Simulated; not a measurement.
# TaTl2Cl6 (started from the K2PtCl6 type) (Fm-3m): how robust is the cRPA U?, part 2 of 2

Wanted: the sensitivity and cost of U and J for TaTl2Cl6 (started from the K2PtCl6 type) (Fm-3m).

Constrained RPA on PBE, plane waves, PAW.

So far. Step 2 (Base: Ta t2g, bands v1 to c2, 2×2×2 mesh, medium …): On the Ta t2g shell, screening brings the on-site interaction from 9.5 eV down to U = 2.89 eV. Step 3 (Changed: 4×4×4 mesh): On the Ta t2g shell, screening brings the on-site interaction from 9.4 eV down to U = 2.95 eV.

The structure was built from a prototype and need not be the compound's stable phase.

## 6. Changed: one k-point

The input, input.yaml:

```yaml
crystal:
  lattice:
    - [5.08043442, 0.0, 5.08043442]
    - [5.08043442, 5.08043442, 0.0]
    - [0.0, 5.08043442, 5.08043442]
  atoms:
    - { symbol: Tl, position: [0.25, 0.25, 0.25] }
    - { symbol: Tl, position: [0.75, 0.75, 0.75] }
    - { symbol: Ta, position: [0.0, 0.0, 0.0] }
    - { symbol: Cl, position: [0.237167005, 0.237167005, 0.762832995] }
    - { symbol: Cl, position: [0.762832995, 0.762832995, 0.237167005] }
    - { symbol: Cl, position: [0.237167005, 0.762832995, 0.237167005] }
    - { symbol: Cl, position: [0.762832995, 0.237167005, 0.762832995] }
    - { symbol: Cl, position: [0.762832995, 0.237167005, 0.237167005] }
    - { symbol: Cl, position: [0.237167005, 0.762832995, 0.762832995] }
kpoints:
  mp_grid: { grid: [4, 4, 4] }
hamiltonian:
  xc: pbe
scf:
  occupations: { method: gaussian, width: 0.08 }
  n_extra_bands: 19
  max_iter: 150
  lower_state_search: "off"
output:
  crpa:
    kmesh: [1, 1, 1]
    target_bands: [v1, c2]
    projections: [{ species: Ta, l: d, shell: 5, orbitals: [dxz, dyz, dxy] }]
```

Run with:

```console
$ dft run input.yaml --threads 4 --pin off --max-ram 14745MiB --backend cpu --events-out ev --progress --plain --runs-dir out
```

Numbers of over 12 decimals in the logs are rounded to 6 here.

The program printed:

```text
[...]
Crystal: 9 atoms, lattice volume = 262.260 Å³
Basis set: ecut = 420 eV, 5065 PW (Γ)
Bands: 60, of which v1, the nominal top of the filled ones, is band 41 counted from 1 (40 counted from 0)
Symmetry: 48 space group operations
[...]
k-points: 8 of 64
[...]
k-point 7: bands = [... 37 lower, 2.3110, 2.4177, 2.4177, 6.3185, 6.3185, 6.5038, 7.4076, 7.5860, ... 15 higher]
[...]
χ-basis size per q: N_G = 941..941
[...]
Site 2, 5D, 3 of 5 d orbitals (Wannier functions 1, 2, 3; wannier90's mr 2, 3, 5):
      screened: U = 3.1735 eV, U' = 2.6185 eV, J = 0.2438 eV
      screened, to within: U = 6.2e-3 eV, U' = 6.2e-3 eV, J = 5.3e-4 eV
      bare: V = 10.3578 eV, V' = 9.6137 eV, J = 0.3357 eV
[...]
[key lines of the parts left out:]
SCF converged after 7 iterations
Free energy (F): -39308.202032 eV
Fermi energy:    6.072243 eV
```

Elapsed: 7.5 s, on 4 threads of Arm Neoverse V1, shared host; peak memory 0.94 GiB; 27 s of CPU time.

The run ended normally, though the input holds a fault or crude settings.

The fault put into this input: one k-point. It printed U = 3.17 eV, which is no property of the model meant.

## 7. Changed: potentials

Edit input.yaml of step 6 so:

```diff
@@ -19,2 +19,3 @@
   xc: pbe
+  pseudopotentials: { kind: paw, source: dft }
 scf:
@@ -26,3 +27,3 @@
   crpa:
-    kmesh: [1, 1, 1]
+    kmesh: [2, 2, 2]
     target_bands: [v1, c2]
```

The program printed:

```text
[...]
Crystal: 9 atoms, lattice volume = 262.260 Å³
Basis set: ecut = 660 eV, 10081 PW (Γ)
Bands: 75, of which v1, the nominal top of the filled ones, is band 56 counted from 1 (55 counted from 0)
Symmetry: 48 space group operations
[...]
k-points: 8 of 64
[...]
k-point 7: bands = [... 52 lower, 3.0874, 3.1948, 3.1948, 7.1004, 7.1004, 7.2860, 8.1884, 8.3669, ... 15 higher]
[...]
χ-basis size per q: N_G = 941..960
[...]
Site 2, 5D, 3 of 5 d orbitals (Wannier functions 1, 2, 3; wannier90's mr 2, 3, 5):
      screened: U = 2.8898 eV, U' = 2.3598 eV, J = 0.2350 eV
      screened, to within: U = 7.9e-3 eV, U' = 7.9e-3 eV, J = 7.0e-4 eV
      bare: V = 9.5301 eV, V' = 8.7915 eV, J = 0.3295 eV
[...]
[key lines of the parts left out:]
SCF converged after 10 iterations
Free energy (F): -52370.967323 eV
Fermi energy:    6.854186 eV
```

The job ended after 71 s (4 threads; peak memory 2.1 GiB).

This step gave:

```yaml
u: 2.890 eV
u_prime_inter_orbital: 2.360 eV
j: 0.2350 eV
bare_v: 9.530 eV
bare_j: 0.3295 eV
stated_bound_on_u: 0.007833 eV
u_over_bare_v: 0.3032
electrons_in_the_window: 1.0000
head_of_the_constrained_inverse_dielectric_matrix: 0.2594
least_eigenvalue_of_the_projection_s_overlap: 0.6473
target_functions: 3
bands_in_the_sums: 116
width_of_the_target_bands: 0.6321 eV
weight_of_the_projected_orbitals_in_the_window: 0.7328
```

On the Ta t2g shell, screening brings the on-site interaction from 9.5 eV down to U = 2.89 eV.

## 8. Changed: volume +3 %

The cell differs from the one that the last finished run ended in (a 7.185 → 7.256 Å, b 7.185 → 7.256 Å, c 7.185 → 7.256 Å).

Edit input.yaml of step 7 so:

```diff
@@ -2,5 +2,5 @@
   lattice:
-    - [5.08043442, 0.0, 5.08043442]
-    - [5.08043442, 5.08043442, 0.0]
-    - [0.0, 5.08043442, 5.08043442]
+    - [5.1307390224, 0.0, 5.1307390224]
+    - [5.1307390224, 5.1307390224, 0.0]
+    - [0.0, 5.1307390224, 5.1307390224]
   atoms:
@@ -19,3 +19,2 @@
   xc: pbe
-  pseudopotentials: { kind: paw, source: dft }
 scf:
@@ -30 +29,6 @@
     projections: [{ species: Ta, l: d, shell: 5, orbitals: [dxz, dyz, dxy] }]
+  local_orbitals:
+    kmesh: [4, 4, 4]
+    orbitals: [{ species: Ta, l: d, shell: 5, orbitals: [dxz, dyz, dxy] }]
+    window: { bands: [v1, c2] }
+    seedname: lo
```

The program printed:

```text
[...]
Crystal: 9 atoms, lattice volume = 270.128 Å³
Basis set: ecut = 420 eV, 5209 PW (Γ)
Bands: 60, of which v1, the nominal top of the filled ones, is band 41 counted from 1 (40 counted from 0)
Symmetry: 48 space group operations
[...]
k-points: 8 of 64
[...]
k-point 7: bands = [... 37 lower, 2.0120, 2.1508, 2.1508, 5.9630, 5.9630, 6.1325, 7.0843, 7.2469, ... 15 higher]
[...]
χ-basis size per q: N_G = 941..982
[...]
Site 2, 5D, 3 of 5 d orbitals (Wannier functions 1, 2, 3; wannier90's mr 2, 3, 5):
      screened: U = 2.9690 eV, U' = 2.4263 eV, J = 0.2412 eV
      screened, to within: U = 6.2e-3 eV, U' = 6.2e-3 eV, J = 4.8e-4 eV
      bare: V = 9.6623 eV, V' = 8.9096 eV, J = 0.3382 eV
[...]
[key lines of the parts left out:]
SCF converged after 7 iterations
Free energy (F): -39308.176637 eV
Fermi energy:    5.738904 eV
```

It took 30 s on 4 threads; peak memory 1.2 GiB; 1.9 min of CPU time.

This step gave:

* U: 2.969 eV
* U prime (inter-orbital): 2.426 eV
* J: 0.2412 eV
* bare V: 9.662 eV
* bare J: 0.3382 eV
* stated bound on U: 0.006111 eV
* U over bare V: 0.3073
* electrons in the window: 1.000
* head of the constrained inverse dielectric matrix: 0.2681
* least eigenvalue of the projection's overlap: 0.6670
* target functions: 3
* bands in the sums: 86
* r.m.s. miss of the model bands: 9.52e-4 eV
* width of the target bands: 0.5746 eV
* weight of the projected orbitals in the window: 0.7432

On the Ta t2g shell, screening brings the on-site interaction from 9.7 eV down to U = 2.97 eV.

## 9. Side by side

Times are wall times on 4 threads of Arm Neoverse V1, shared host, good to a factor of about two.

| run | bare V (eV) | U (eV) | J (eV) | bound on U (eV) | width (eV) | time |
| --- | --- | --- | --- | --- | --- | --- |
| target window | 9.53 | 2.890 | 0.235 | 0.0059 | 0.63 | 31 s |
| 4×4×4 mesh | 9.43 | 2.945 | 0.235 | 0.0064 | 0.63 | 5 min |
| potentials | 9.53 | 2.890 | 0.235 | 0.0078 | 0.63 | 71 s |
| volume +3 % | 9.66 | 2.969 | 0.241 | 0.0061 | 0.57 | 30 s |

## 10. Results

| Quantity | Value |
| --- | --- |
| target window | U 2.89 eV, J 0.24 eV |
| 4×4×4 mesh | U 2.95 eV, J 0.24 eV |
| potentials | U 2.89 eV, J 0.23 eV |
| volume +3 % | U 2.97 eV, J 0.24 eV |

What this shows: 4×4×4 mesh moves U by +0.06 eV at 9.7 times the time. Potentials moves U by +0.0002 eV (within the solver's bounds, for the mean over orbitals) at 2.3 times the time. Volume +3 % moves U by +0.08 eV. The printed bound covers the solver alone, not the mesh. The parent state is non-magnetic and the interaction static (zero frequency); U depends on the window and the orbitals, so it belongs to this model alone. Spin-orbit coupling, which is strong for atoms this heavy, is left out. Coarse meshes can leave U off its limit, most where the target bands are metallic.

[Paths, hosts, dates, memory and timing lines, banners, echoed tables and standing remarks are left out of the program output.]

[Logs are printed without paths, hosts, clocks, repeated set-up lines and the standing remarks that a program may print on its own settings, such as how far it seeks lower states.]

[Runs of the session that timed out or met a known fault of the program may be left out.]

[Hosts, paths, dates, database ids (printed as entryN), source tags and the programs' standing remarks are cut or masked in the printed files.]
